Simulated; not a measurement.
# Rb on Ru(0001): change of the work function, part 4 of 4

How does one ordered layer of Rb (fcc site) change the work function of Ru(0001), and what dipole does each adsorbate carry?

Plane-wave DFT, PBE, built-in PAW.

So far, work function, upper face (eV): step 2 (the clean slab) 5.03; step 3 (adsorbate added) 1.69; step 5 (the slab at 0.25 ML, atoms frozen) 1.70; step 6 (the substrate of the 0.25 ML cell alone) 5.05; step 7 (the adsorbate layer of the 0.25 ML cell alone) 2.32.

## Step 9: Varying the input

This step: plane-wave DFT, PBE, built-in PAW.

System of this step: Rb/Ru(0001). The cell holds 17 atoms: 16 Ru and 1 Rb. Its edges and angles: a = 5.400 Å, b = 5.400 Å, c = 27.890 Å, α = 90.0°, β = 90.0°, γ = 60.0°. Vacuum lies along c.

A run with a changed input: it repeats the earlier run at 0.25 ML with scf.n_extra_bands to 32, relax.f_tol from 0.02 to 0.05 and relax.max_displacement to 0.3; its output block differs too.

File input.yaml:

```yaml
crystal:
  lattice:
    - [5.4, 0.0, 0.0]
    - [2.7, 4.6765371804, 0.0]
    - [0.0, 0.0, 27.8898403024]
  atoms:
    - { symbol: Ru, position: [0.3333333333, 0.3333333333, 0.3226981547] }
    - { symbol: Ru, position: [0.0, 0.0, 0.3993712363] }
    - { symbol: Ru, position: [0.3333333333, 0.3333333333, 0.4767911156] }
    - { symbol: Ru, position: [0.0, 0.0, 0.5513548598] }
    - { symbol: Ru, position: [0.3333333333, 0.8333333333, 0.3226981547] }
    - { symbol: Ru, position: [0.0, 0.5, 0.3993712363] }
    - { symbol: Ru, position: [0.3333333333, 0.8333333333, 0.4767911156] }
    - { symbol: Ru, position: [0.0, 0.5, 0.5513548598] }
    - { symbol: Ru, position: [0.8333333333, 0.3333333333, 0.3226981547] }
    - { symbol: Ru, position: [0.5, 0.0, 0.3993712363] }
    - { symbol: Ru, position: [0.8333333333, 0.3333333333, 0.4767911156] }
    - { symbol: Ru, position: [0.5, 0.0, 0.5513548598] }
    - { symbol: Ru, position: [0.8333333333, 0.8333333333, 0.3226981547] }
    - { symbol: Ru, position: [0.5, 0.5, 0.3993712363] }
    - { symbol: Ru, position: [0.8333333333, 0.8333333333, 0.4767911156] }
    - { symbol: Ru, position: [0.5, 0.5, 0.5513548598] }
    - { symbol: Rb, position: [0.1666666667, 0.1666666667, 0.6773018453] }
kpoints:
  mp_grid: { grid: [7, 7, 1] }
hamiltonian:
  xc: pbe
scf:
  occupations: { method: fermi_dirac, width: 0.1 }
  convergence: { dr2_threshold: 1.0e-08 }
  n_extra_bands: 32
efield:
  axis: 3
  dipole_correction: true
  ramp_position: 0.97
  ramp_width: 0.06
relax:
  f_tol: 0.05
  max_steps: 60
  constraints: [{ sites: [0, 1, 4, 5, 8, 9, 12, 13] }]
  max_displacement: 0.3
output:
  bader: true
  dos: { projected: true, e_range: [-8, 4] }
  write_potential: true
  write_density: true
  volumetric_format: npy
```

On the command line:

```console
$ dft run input.yaml --threads 4 --pin off --max-ram 6144MiB --backend cpu --events-out ev --progress --plain --runs-dir out
```

Numbers of over 12 decimals in the logs are rounded to 6 here.

What it wrote:

```text
[...]
Crystal: 17 atoms, lattice volume = 704.311 Å³
Basis set: ecut = 420 eV, 13671 PW (Γ), exchange–correlation on 80×80×384 points (8 copies of the dense FFT grid, shifted against one another)
Bands: 165, of which v1, the nominal top of the filled ones, is band 133 counted from 1 (132 counted from 0)
Symmetry: 6 space group operations
[...]
k-points: 8 of 49 (time reversal used)
[...]
SCF iter   1: F=—  HF=-97319.384536 eV  |F-HF|=—  |Δ(HF+E_count)|=         —  Δρ=9.29e-3  dr2=1.01e1  ethr=1.77e-3  p=0.453 e·Å  D=1.16e-1 V/Å  ΔV_dip=-3.24 eV  dr2_dipole=5.41e0  V_vac-E_F(+/−)=1.57/4.82 eV  ⟨swp⟩=8.1  Hψ=5817  notcnv=0  defer=2
[...]
SCF iter  12: F=-97319.240619 eV  HF=-97319.240619 eV  |F-HF|=6.46e-9  |Δ(HF+E_count)|=   3.53e-8  Δρ=3.32e-7  dr2=2.62e-9  ethr=3.77e-12  p=0.418 e·Å  D=1.07e-1 V/Å  ΔV_dip=-2.99 eV  dr2_dipole=9.60e-12  V_vac-E_F(+/−)=2.07/5.07 eV  ⟨swp⟩=14.8  Hψ=9877  notcnv=0
SCF 1 converged in 12 iterations: F = -97319.240619 eV  dr2 = 2.62e-9
[...]
relax step   1: F+E_penalty+E_count = -97319.24061897 eV  Δ(F+E_penalty+E_count) = +0.000e0 eV  max|allowed force component| = 4.849e-1 eV/Å  Δτ_max = 0.0000 Å  (12 SCF iters, accepted)
[...]
SCF iter  10: F=-97319.281279 eV  HF=-97319.281279 eV  |F-HF|=1.67e-9  |Δ(HF+E_count)|=   1.05e-8  Δρ=6.47e-7  dr2=6.64e-9  ethr=3.77e-12  p=0.426 e·Å  D=1.10e-1 V/Å  ΔV_dip=-3.05 eV  dr2_dipole=6.20e-10  V_vac-E_F(+/−)=2.01/5.07 eV  ⟨swp⟩=16.4  Hψ=9558  notcnv=0
SCF 2 converged in 10 iterations: F = -97319.281279 eV  dr2 = 6.64e-9
relax step   2: F+E_penalty+E_count = -97319.28127870 eV  Δ(F+E_penalty+E_count) = -4.066e-2 eV  max|allowed force component| = 4.406e-1 eV/Å  Δτ_max = 0.0751 Å  (10 SCF iters, accepted)
SCF iter   1: F=—  HF=-97319.372336 eV  |F-HF|=—  |Δ(HF+E_count)|=         —  Δρ=2.91e-3  dr2=4.80e-1  ethr=3.04e-3  p=0.426 e·Å  D=1.10e-1 V/Å  ΔV_dip=-3.05 eV  dr2_dipole=1.21e-2  V_vac-E_F(+/−)=2.03/5.08 eV  ⟨swp⟩=6.1  Hψ=2787  notcnv=0  defer=11
[...]
SCF iter  12: F=-97319.367726 eV  HF=-97319.367726 eV  |F-HF|=3.64e-10  |Δ(HF+E_count)|=   6.04e-9  Δρ=4.50e-7  dr2=3.16e-9  ethr=3.77e-12  p=0.461 e·Å  D=1.18e-1 V/Å  ΔV_dip=-3.30 eV  dr2_dipole=2.74e-13  V_vac-E_F(+/−)=1.76/5.07 eV  ⟨swp⟩=16.0  Hψ=9700  notcnv=0
SCF 3 converged in 12 iterations: F = -97319.367726 eV  dr2 = 3.16e-9
relax step   3: F+E_penalty+E_count = -97319.36772606 eV  Δ(F+E_penalty+E_count) = -8.645e-2 eV  max|allowed force component| = 1.118e-1 eV/Å  Δτ_max = 0.2880 Å  (12 SCF iters, accepted)
[...]
relax step   4: F+E_penalty+E_count = -97319.37082224 eV  Δ(F+E_penalty+E_count) = -3.096e-3 eV  max|allowed force component| = 7.884e-2 eV/Å  Δτ_max = 0.1168 Å  (11 SCF iters, accepted)
SCF iter   1: F=—  HF=-97319.371611 eV  |F-HF|=—  |Δ(HF+E_count)|=         —  Δρ=4.72e-4  dr2=7.75e-3  ethr=2.49e-5  p=0.475 e·Å  D=1.22e-1 V/Å  ΔV_dip=-3.41 eV  dr2_dipole=9.84e-4  V_vac-E_F(+/−)=1.66/5.07 eV  ⟨swp⟩=3.2  Hψ=2562  notcnv=0  defer=12
[...]
SCF iter   9: F=-97319.372768 eV  HF=-97319.372768 eV  |F-HF|=1.37e-9  |Δ(HF+E_count)|=   1.38e-8  Δρ=6.58e-7  dr2=6.87e-9  ethr=3.77e-12  p=0.470 e·Å  D=1.21e-1 V/Å  ΔV_dip=-3.37 eV  dr2_dipole=1.09e-9  V_vac-E_F(+/−)=1.70/5.07 eV  ⟨swp⟩=14.1  Hψ=10532  notcnv=0
SCF 5 converged in 9 iterations: F = -97319.372768 eV  dr2 = 6.87e-9
relax step   5: F+E_penalty+E_count = -97319.37276765 eV  Δ(F+E_penalty+E_count) = -1.945e-3 eV  max|allowed force component| = 5.887e-3 eV/Å  Δτ_max = 0.0480 Å  (9 SCF iters, accepted)
[...]
SCF converged after 9 iterations
Free energy (F): -97319.372768 eV
[...]
Internal energy: -97318.710044 eV  (E = F + TS)
E sigma→0 (E₀):  -97319.041406 eV
Entropy (-TS):   -0.662724 eV (-38.984 meV/atom)
Fermi energy:    5.562919 eV
Dipole field:    D = 0.120639 V/Å  (p = 0.469558 e·Å, saw-weighted, corrected)
Work function:   Φ+ = 1.7027 eV   Φ− = 5.0674 eV
[...]
--- Forces (eV/Å), atoms counted from 1 ---
  atom   1  Ru     0.00277380     0.00160145     0.48155948
  atom   2  Ru     0.03493837     0.02017168    -0.47659050
  atom   3  Ru     0.00195373     0.00112799    -0.00133375
  atom   4  Ru    -0.00378066    -0.00218277     0.00250261
  atom   5  Ru     0.00000000    -0.00320291     0.48155948
  atom   6  Ru    -0.00000000    -0.04034336    -0.47659050
  atom   7  Ru     0.00000000    -0.00225597    -0.00133375
  atom   8  Ru    -0.00000000     0.00436553     0.00250261
  atom   9  Ru    -0.00277380     0.00160145     0.48155948
  atom  10  Ru    -0.03493837     0.02017168    -0.47659050
  atom  11  Ru    -0.00195373     0.00112799    -0.00133375
  atom  12  Ru     0.00378066    -0.00218277     0.00250261
  atom  13  Ru     0.00000000    -0.00000000     0.47429013
  atom  14  Ru    -0.00000000    -0.00000000    -0.49075132
  atom  15  Ru     0.00000000     0.00000000     0.00404872
  atom  16  Ru    -0.00000000     0.00000000    -0.00014950
  atom  17  Rb    -0.00000000    -0.00000000    -0.00588707
  max |Σ_I F_I| component: 3.55e-5 eV/Å
--- Band table (eV; the first three rows and the last of 8) ---
  k-point 0: bands = [... 129 lower, 5.7332, 5.7922, 6.4851, 6.5227, 6.5227, 6.5634, 6.5634, 6.5862, ... 28 higher]
  k-point 1: bands = [... 129 lower, 5.6865, 5.7149, 5.9826, 6.2887, 6.3057, 6.3829, 6.4709, 6.5092, ... 28 higher]
  k-point 2: bands = [... 129 lower, 5.4196, 5.4593, 5.5940, 5.6018, 5.8840, 6.0271, 6.0477, 6.0643, ... 28 higher]
  k-point 7: bands = [... 129 lower, 5.0369, 5.1621, 5.1826, 5.2381, 5.3873, 5.4037, 5.7904, 6.0038, ... 28 higher]
--- Relaxed structure (5 steps of the walk, 5 accepted, 0 SCFs on fresh bases) ---
  F+E_penalty+E_count = -97319.37276765 eV   max|allowed force component| = 5.887e-3 eV/Å
  atoms:
    - { symbol: Ru, position: [0.333333, 0.333333, 0.322698] }
    - { symbol: Ru, position: [2.66671216701714e-17, 2.6667121670171404e-17, 0.399371] }
    - { symbol: Ru, position: [0.333695, 0.333695, 0.476807] }
    - { symbol: Ru, position: [-0.00193656, -0.00193656, 0.551389] }
    - { symbol: Ru, position: [0.333333, 0.833333, 0.322698] }
    - { symbol: Ru, position: [5.551115123125783e-17, 0.5, 0.399371] }
    - { symbol: Ru, position: [0.333695, 0.832609, 0.476807] }
    - { symbol: Ru, position: [-0.00193656, 0.503873, 0.551389] }
    - { symbol: Ru, position: [0.833333, 0.333333, 0.322698] }
    - { symbol: Ru, position: [0.5, 2.6667121670171404e-17, 0.399371] }
    - { symbol: Ru, position: [0.832609, 0.333695, 0.476807] }
    - { symbol: Ru, position: [0.503873, -0.00193656, 0.551389] }
    - { symbol: Ru, position: [0.833333, 0.833333, 0.322698] }
    - { symbol: Ru, position: [0.5, 0.5, 0.399371] }
    - { symbol: Ru, position: [0.833333, 0.833333, 0.476420] }
    - { symbol: Ru, position: [0.5, 0.5, 0.552416] }
    - { symbol: Rb, position: [0.166667, 0.166667, 0.661818] }
--- Bader charges: 17 sites ---
  site symbol  charge [e]  shift [e]
     0     Ru     -0.0523     0.0000
     1     Ru      0.0488     0.0000
     2     Ru      0.0487     0.0000
     3     Ru     -0.1902     0.0000
     4     Ru     -0.0523     0.0000
     5     Ru      0.0488     0.0000
     6     Ru      0.0488     0.0000
     7     Ru     -0.1904     0.0000
     8     Ru     -0.0523     0.0000
     9     Ru      0.0488     0.0000
    10     Ru      0.0487     0.0000
    11     Ru     -0.1904     0.0000
    12     Ru     -0.0530     0.0000
    13     Ru      0.0500     0.0000
    14     Ru      0.0531     0.0000
    15     Ru     -0.1910     0.0000
    16     Rb      0.5762     0.0000
  estimated error of the sums over rays = 5.7e-4 e
```

Wall time 3.6 min (4 threads of Arm Neoverse V1, shared host); peak memory 2.8 GiB.

The steps of the relaxation:

| step | energy less that of the first step (eV) | largest force component (eV/Å) |
| --- | --- | --- |
| 1 | 0.0000 | 0.4849 |
| 2 | -0.0407 | 0.4406 |
| 3 | -0.1271 | 0.1118 |
| 4 | -0.1302 | 0.0788 |
| 5 | -0.1321 | 0.0059 |

The run keeps the 6 symmetry operations that it works with, so distortions that break them were not tested.

The atoms that moved most (Å):

```csv
atom,dx,dy,dz,length
Rb17,0.000,0.000,-0.432,0.432
Ru16,0.000,0.000,0.030,0.030
Ru12,0.016,-0.009,0.001,0.018
Ru4,-0.016,-0.009,0.001,0.018
Ru8,0.000,0.018,0.001,0.018
Ru15,0.000,0.000,-0.010,0.010
```

The relaxed structure:

```xyz
17
Lattice="5.4000 0.0000 0.0000 2.7000 4.6765 0.0000 0.0000 0.0000 27.8898" Properties=species:S:1:pos:R:3
Ru    2.7000    1.5588    9.0000
Ru    0.0000    0.0000   11.1384
Ru    2.7029    1.5605   13.2981
Ru   -0.0157   -0.0091   15.3782
Ru    4.0500    3.8971    9.0000
Ru    1.3500    2.3383   11.1384
Ru    4.0500    3.8937   13.2981
Ru    1.3500    2.3564   15.3782
Ru    5.4000    1.5588    9.0000
Ru    2.7000    0.0000   11.1384
Ru    5.3971    1.5605   13.2981
Ru    2.7157   -0.0091   15.3782
Ru    6.7500    3.8971    9.0000
Ru    4.0500    2.3383   11.1384
Ru    6.7500    3.8971   13.2873
Ru    4.0500    2.3383   15.4068
Rb    1.3500    0.7794   18.4580
```

Numbers from this step:

- energy at zero smearing: -97319.0414 eV
- work function, upper face: 1.703 eV
- work function, lower face: 5.067 eV
- dipole along the normal: 0.4696 e·Å
- step between the vacuum levels: -3.365 eV

The density of states has structure finer than the step of the table below, so its rows give means over 0.25 eV, whole bins alone (the curve runs from -8 to 1.98 eV). Peaks (eV: height): -2.890: 40.6, -2.620: 46.4, -2.200: 57.1, -2.020: 41.4, -0.360: 53.3, 0.930: 41.3, 1.290: 39.4.

Density of states against energy, zero at the Fermi level; means over each step:

energy (eV), density of states (states/eV a cell) and a bar:
```
    -7.75        0.0 
    -7.50        0.3 
    -7.25        0.9 #
    -7.00        0.9 #
    -6.75        1.0 #
    -6.50        1.1 #
    -6.25        2.0 ##
    -6.00        7.4 #######
    -5.75       17.4 ################
    -5.50       18.4 #################
    -5.25       23.0 #####################
    -5.00       19.1 #################
    -4.75       14.6 #############
    -4.50       25.7 #######################
    -4.25       22.3 ####################
    -4.00       18.6 #################
    -3.75       16.7 ###############
    -3.50       18.6 #################
    -3.25       11.0 ##########
    -3.00       20.9 ###################
    -2.75       30.3 ############################
    -2.50       21.5 ####################
    -2.25       31.1 ############################
    -2.00       32.9 ##############################
    -1.75       28.7 ##########################
    -1.50       27.4 #########################
    -1.25       21.5 ####################
    -1.00       16.8 ###############
    -0.75       13.9 #############
    -0.50       17.6 ################
    -0.25       23.5 #####################
     0.00       19.0 #################
     0.25       18.2 #################
     0.50       21.3 ###################
     0.75       17.0 ###############
     1.00       29.4 ###########################
     1.25       30.3 ############################
     1.50       26.2 ########################
     1.75       15.5 ##############
```

Projected DOS per atom over height of the atomic layer and energy from the Fermi level. Layers: Ru4 Ru4 Ru4 Ru4 Rb from below.

Ten even steps from '_' (0.00 states/eV) to '@' (2.35 states/eV), each cell a mean:
```
--------__
**%%%%++::
**++++**::
++====++::
**----++..
**----++__
++--::==..
##**++##__
@@****@@__
##++++%%__
**##**##__
======--__
========__
++**++++__
**++++++__
--****==__
::##%%--__
__--==..__
__________
__________
__________
__________
```
Columns: height of the atomic layer (Å) from 9 to 18.5 (not evenly spaced); rows upwards: energy from the Fermi level (eV) from -7.96 to 1.95.

```csv
quantity,this run,earlier run,difference
"work function, upper face (eV)",1.703,1.692,0.011
"work function, lower face (eV)",5.067,5.067,7.5e-5
dipole along the normal (e·Å),0.4696,0.4710,-0.0015
```

What moves beyond 0.01 in its unit (for the dipole 0.5 % and 5e-5 e·Å): work function, upper face (+0.0105 eV).

## Step 10: The same run with other settings

System of this step: Ru(0001). The cell holds 4 atoms: 4 Ru. Its edges and angles: a = 2.700 Å, b = 2.700 Å, c = 24.415 Å, α = 90.0°, β = 90.0°, γ = 60.0°. Vacuum lies along c.

Another changed input: it repeats the earlier run at 0 ML with efield.dipole_correction from true to false and efield.amplitude to 0.1.

File input.yaml:

```yaml
crystal:
  lattice:
    - [2.7, 0.0, 0.0]
    - [1.35, 2.3382685902, 0.0]
    - [0.0, 0.0, 24.4152]
  atoms:
    - { symbol: Ru, position: [0.6666666667, 0.6666666667, 0.3686228251] }
    - { symbol: Ru, position: [0.0, 0.0, 0.4562076084] }
    - { symbol: Ru, position: [0.6666666667, 0.6666666667, 0.5437923916] }
    - { symbol: Ru, position: [0.0, 0.0, 0.6313771749] }
kpoints:
  mp_grid: { grid: [13, 13, 1] }
hamiltonian:
  xc: pbe
scf:
  occupations: { method: fermi_dirac, width: 0.1 }
  convergence: { dr2_threshold: 1.0e-08 }
efield:
  axis: 3
  dipole_correction: false
  ramp_position: 0.97
  ramp_width: 0.06
  amplitude: 0.1
relax:
  f_tol: 0.02
  max_steps: 60
  constraints: [{ sites: [0, 1] }]
output:
  write_potential: true
  write_density: true
  volumetric_format: npy
```

What it wrote:

```text
[...]
Crystal: 4 atoms, lattice volume = 154.141 Å³
Basis set: ecut = 420 eV, 3063 PW (Γ), exchange–correlation on 40×40×360 points (8 copies of the dense FFT grid, shifted against one another)
Bands: 39, of which v1, the nominal top of the filled ones, is band 32 counted from 1 (31 counted from 0)
Symmetry: 6 space group operations
k-points: 21 of 169 (time reversal used)
[...]
SCF iter   1: F=—  HF=-23512.905631 eV  |F-HF|=—  |Δ(HF+E_count)|=         —  Δρ=2.43e-2  dr2=1.89e1  ethr=1.77e-3  p=0.000 e·Å  V_vac-E_F(+/−)=5.82/3.59 eV  ⟨swp⟩=7.5  Hψ=3675  notcnv=0
[...]
SCF iter  10: F=-23512.719532 eV  HF=-23512.719532 eV  |F-HF|=1.20e-8  |Δ(HF+E_count)|=   1.25e-7  Δρ=9.66e-7  dr2=1.46e-9  ethr=1.56e-11  p=0.059 e·Å  V_vac-E_F(+/−)=6.06/3.99 eV  ⟨swp⟩=10.5  Hψ=6137  notcnv=0
SCF 1 converged in 10 iterations: F = -23512.719532 eV  dr2 = 1.46e-9
[...]
relax step   1: F+E_penalty+E_count = -23512.71953240 eV  Δ(F+E_penalty+E_count) = +0.000e0 eV  max|allowed force component| = 5.719e-1 eV/Å  Δτ_max = 0.0000 Å  (10 SCF iters, accepted)
[...]
SCF iter   9: F=-23512.732105 eV  HF=-23512.732105 eV  |F-HF|=1.07e-8  |Δ(HF+E_count)|=   6.80e-8  Δρ=1.07e-6  dr2=3.74e-9  ethr=1.56e-11  p=0.061 e·Å  V_vac-E_F(+/−)=6.02/3.95 eV  ⟨swp⟩=10.9  Hψ=6294  notcnv=0
SCF 2 converged in 9 iterations: F = -23512.732105 eV  dr2 = 3.74e-9
relax step   2: F+E_penalty+E_count = -23512.73210536 eV  Δ(F+E_penalty+E_count) = -1.257e-2 eV  max|allowed force component| = 2.645e-1 eV/Å  Δτ_max = 0.0694 Å  (9 SCF iters, accepted)
SCF iter   1: F=—  HF=-23512.736690 eV  |F-HF|=—  |Δ(HF+E_count)|=         —  Δρ=2.34e-3  dr2=4.72e-2  ethr=6.16e-4  p=0.061 e·Å  V_vac-E_F(+/−)=6.02/3.95 eV  ⟨swp⟩=2.4  Hψ=1349  notcnv=0
[...]
SCF iter   8: F=-23512.735468 eV  HF=-23512.735468 eV  |F-HF|=1.44e-8  |Δ(HF+E_count)|=   3.77e-8  Δρ=1.15e-6  dr2=6.85e-9  ethr=1.56e-11  p=0.061 e·Å  V_vac-E_F(+/−)=6.03/3.96 eV  ⟨swp⟩=8.8  Hψ=6571  notcnv=0
SCF 3 converged in 8 iterations: F = -23512.735468 eV  dr2 = 6.85e-9
relax step   3: F+E_penalty+E_count = -23512.73546833 eV  Δ(F+E_penalty+E_count) = -3.363e-3 eV  max|allowed force component| = 1.618e-2 eV/Å  Δτ_max = 0.0312 Å  (8 SCF iters, accepted)
[...]
SCF converged after 8 iterations
Free energy (F): -23512.735468 eV
[...]
Internal energy: -23512.574487 eV  (E = F + TS)
E sigma→0 (E₀):  -23512.654977 eV
Entropy (-TS):   -0.160982 eV (-40.245 meV/atom)
Fermi energy:    5.079921 eV
Dipole field:    D = 0.071626 V/Å  (p = 0.061014 e·Å, saw-weighted)
Work function:   not extracted (applied field tilts the vacuum); planar V_es + V_field profile in the machine report
[...]
--- Forces (eV/Å), atoms counted from 1 ---
  atom   1  Ru     0.00000000     0.00000000     0.51845791
  atom   2  Ru    -0.00000000     0.00000000    -0.50352693
  atom   3  Ru    -0.00000000    -0.00000000    -0.01618229
  atom   4  Ru    -0.00000000    -0.00000000     0.00124433
  max |Σ_I F_I| component: 6.98e-6 eV/Å
--- Band table (eV; the first three rows and the last of 21) ---
  k-point 0: bands = [... 28 lower, 3.1020, 3.1020, 3.3053, 4.2638, 4.2638, 5.1653, 5.2394, 5.2394, ... 3 higher]
  k-point 1: bands = [... 28 lower, 3.1037, 3.2447, 3.3684, 4.1195, 4.2113, 4.7379, 5.0210, 5.1886, ... 3 higher]
  k-point 2: bands = [... 28 lower, 3.2413, 3.4201, 3.6597, 3.6883, 4.1360, 4.2622, 4.7980, 5.0979, ... 3 higher]
  k-point 20: bands = [... 28 lower, 3.1726, 3.8330, 4.4652, 5.6375, 5.6723, 5.8486, 6.2399, 6.4227, ... 3 higher]
--- Relaxed structure (3 steps of the walk, 3 accepted, 0 SCFs on fresh bases) ---
  F+E_penalty+E_count = -23512.73546833 eV   max|allowed force component| = 1.618e-2 eV/Å
  atoms:
    - { symbol: Ru, position: [0.666667, 0.666667, 0.3686228251] }
    - { symbol: Ru, position: [0.0, 0.0, 0.456208] }
    - { symbol: Ru, position: [0.666667, 0.666667, 0.544651] }
    - { symbol: Ru, position: [-1.5697343455114597e-18, 0, 0.629814] }
```

It took 11 s on 4 threads; peak memory 0.46 GiB; 41 s of CPU time.

```csv
quantity,this run,earlier run,difference
dipole along the normal (e·Å),0.06101,0.001092,0.060
```

The applied field differs between the two, so the dipoles differ in any case.

With the dipole correction off, the periodic images add a field of their own to the typed one.

These numbers are not those of the isolated slab.

## Step 11: Results

- work function of the clean face: 5.03 eV
- work function at 0.25 ML: 1.69 eV
- dipole per adsorbate at 0.25 ML, positive end outwards: 2.24 D
- step of the potential from the moved charge at 0.25 ML, upper less lower side, atoms held: -3.34 eV

**Reading.** Rb lowers the work function of Ru(0001) at the lowest coverage, by 3.34 eV: the adsorbate layer has its positive end outwards. One coverage alone was completed, so no trend follows. The slab has 4 layers, at the tabulated experimental lattice constant, one starting site was run, and quantum-size effects of a slab this thin can reach one or two tenths of an eV.

[Logs are printed without paths, hosts, clocks, repeated set-up lines and the standing remarks that a program may print on its own settings, such as how far it seeks lower states.]

[Hosts, paths, dates, database ids (printed as entryN), source tags and the programs' standing remarks are cut or masked in the printed files.]

[Maps of the electrostatic potential energy from the program leave out the sawtooth potential of an applied field or a dipole correction, so their vacuum need not be flat; planar profiles and work functions include it.]

[The density of states shown here was stored with 400 of the rows of the run's finer table, so its peaks can read low, often by over a quarter, or be missed, and its means over a window can be off by a tenth or more.]
